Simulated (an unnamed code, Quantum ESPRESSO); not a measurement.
# 1T-ZrS2, 2 layers, AA stacking: the dipole at a withheld member of a series

**Set-up.** Quantum ESPRESSO 7.5, PBE, GBRV ultrasoft. Cell and atoms are relaxed without a field with a D3(BJ) correction and then held. Sawtooth field with dipole correction, 17 Å of vacuum in the starting cell, Fermi-Dirac smearing of 0.002 Ry; bands along a path at each field. The series steps the field along the normal.

```tsv
field along the normal	dipole (e Å)
0 V/Å	0.000
0.05 V/Å	0.030
0.1 V/Å	0.061
0.2 V/Å	0.122
0.3 V/Å	0.182
```

One more run was made and is withheld. What is the dipole at 0.4 V/Å?

**Fit.** The rows at 0.2 V/Å and 0.3 V/Å give a slope of (0.182 − (0.122))/(0.3 − (0.2)) = 0.6, so a straight line gives 0.242 e Å. A parabola through these and the row at 0.1 V/Å gives 0.241 e Å.

What the calculation gave: 0.243 e Å. The line misses by −0.001 and the parabola by −0.002 e Å. Both misses are under 5 % of the step from the nearer row.

Caveats: Ions are held; semilocal gaps are too small; in strong fields empty levels can belong to the vacuum; one stacking. Members without a usable value, or on the other side of zero field or charge, are not listed.

Wall times in the study that this comes from, which may hold more runs than are used here (PBE, ZrS2, 6 atoms), all on 4 MPI ranks of Arm Neoverse V1, shared host:

| program | run | k-mesh | cutoff | runs | wall time |
| --- | --- | --- | --- | --- | --- |
| Quantum ESPRESSO's pw.x | SCF | 12×12×1 | 40 Ry | 11 | 2.4 to 4.8 min each |
| Quantum ESPRESSO's pp.x | post-processing | – | – | 11 | 1.1 s each |
| Quantum ESPRESSO's pw.x | bands at fixed density | – | 40 Ry | 11 | 42 to 43 s each |

Each time is that of one step. Some steps read the files of earlier runs, which need not all be listed here.

[Logs are printed without paths, hosts, clocks, repeated set-up lines and the standing remarks that a program may print on its own settings, such as how far it seeks lower states.]
